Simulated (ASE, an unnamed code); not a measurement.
## Finding the fault: random fcc (Cu, Li, Si, Al) solid solution (108 atoms)

Program: the unnamed code. The cell: 27 Cu, 27 Al, 27 Si and 27 Li.

The input, input.yaml:

```yaml
crystal:
  lattice:
    - [11.868, 0.0, 0.0]
    - [0.0, 11.868, 0.0]
    - [0.0, 0.0, 11.868]
  atoms:
    - { symbol: Cu, position: [0.99838, 0.00212, 0.00183] }
    - { symbol: Al, position: [0.00063, 0.16821, 0.16569] }
    - { symbol: Al, position: [0.16834, 0.99927, 0.16623] }
    - { symbol: Si, position: [0.1695, 0.16588, 0.9967] }
    - { symbol: Al, position: [0.99967, 0.00229, 0.33563] }
    - { symbol: Cu, position: [0.99753, 0.16641, 0.4964] }
    - { symbol: Si, position: [0.16527, 0.99854, 0.50284] }
    - { symbol: Si, position: [0.16572, 0.16749, 0.33269] }
    - { symbol: Li, position: [0.00196, 0.0011, 0.6662] }
    - { symbol: Li, position: [0.9965, 0.16455, 0.83365] }
    - { symbol: Cu, position: [0.16614, 0.00046, 0.8327] }
    - { symbol: Si, position: [0.16611, 0.16765, 0.66594] }
    - { symbol: Al, position: [0.00079, 0.33397, 0.99693] }
    - { symbol: Al, position: [0.00274, 0.50065, 0.16611] }
    - { symbol: Li, position: [0.16496, 0.33257, 0.16489] }
    - { symbol: Li, position: [0.16777, 0.5006, 0.00024] }
    - { symbol: Si, position: [0.00065, 0.33318, 0.33393] }
    - { symbol: Cu, position: [0.00276, 0.50282, 0.50143] }
    [... 84 atom lines left out ...]
    - { symbol: Li, position: [0.83247, 0.66792, 0.49752] }
    - { symbol: Si, position: [0.83528, 0.8319, 0.33415] }
    - { symbol: Al, position: [0.66537, 0.66792, 0.6678] }
    - { symbol: Cu, position: [0.66914, 0.83197, 0.83175] }
    - { symbol: Cu, position: [0.83326, 0.66513, 0.83444] }
    - { symbol: Al, position: [0.83343, 0.83314, 0.66379] }
kpoints:
  mp_grid: { grid: [2, 2, 2] }
hamiltonian:
  xc: pbe
scf:
  occupations: { method: methfessel_paxton, width: 0.15 }
  eigensolver: { kind: { support_functions: { accuracy: medium, radius: 2.0 } } }
  max_iter: 50
output:
  forces: true
```

Launch:

```
$ dft run input.yaml --threads 8 --pin off --max-ram 15872MiB --backend cpu --events-out ev --progress --plain --runs-dir out
```

Output:

```text
Warning: scf.eigensolver.kind.support_functions: disabling space-group detection — the functions' gradient is summed over unrotated k-points, so no spatial operation reduces the k-mesh or symmetrises the density; time reversal is kept, so that k and −k are solved as one point where they differ and the mesh holds both, and exact exchange and, on two spinor components, a DFT+U term hold to it where the run has them: [...]
settings of this run that can trade accuracy for cost: scf.eigensolver.kind.support_functions [...]
Engine: dft, x86_64-unknown-linux-gnu
Pseudopotentials: kind: paw
Pseudopotential: Cu, paw, valence charge 19, recommended cutoff 420 eV (normal), Cu.paw
Pseudopotential: Al, paw, valence charge 3, recommended cutoff 420 eV (normal), Al.paw
Pseudopotential: Si, paw, valence charge 4, recommended cutoff 420 eV (normal), Si.paw
Pseudopotential: Li, paw, valence charge 3, recommended cutoff 420 eV (normal), Li.paw
[... 5 lines on functional and potentials left out ...]
Error: SCF: the radius of support functions is under 3.62 Å, the least for these sites at the functions' level (scf.eigensolver.kind.support_functions.accuracy). Use scf.eigensolver.kind: auto, or type scf.eigensolver.kind.support_functions.radius at least as long, [...]
```

Elapsed: 0.94 s, on 8 threads of AMD EPYC 9R45, shared host; peak memory 0.43 GiB.

What is at fault here, and what would mend it?

A radius far too short: support_functions.accuracy = "medium" and support_functions.radius = 2.0.

The fix is to leave the radius at the level's default.

The run ended with an error.

[Logs are printed without paths, hosts, clocks, repeated set-up lines and the standing remarks that a program may print on its own settings, such as how far it seeks lower states.]

[Hosts, paths, dates, database ids (printed as entryN), source tags and the programs' standing remarks are cut or masked in the printed files.]
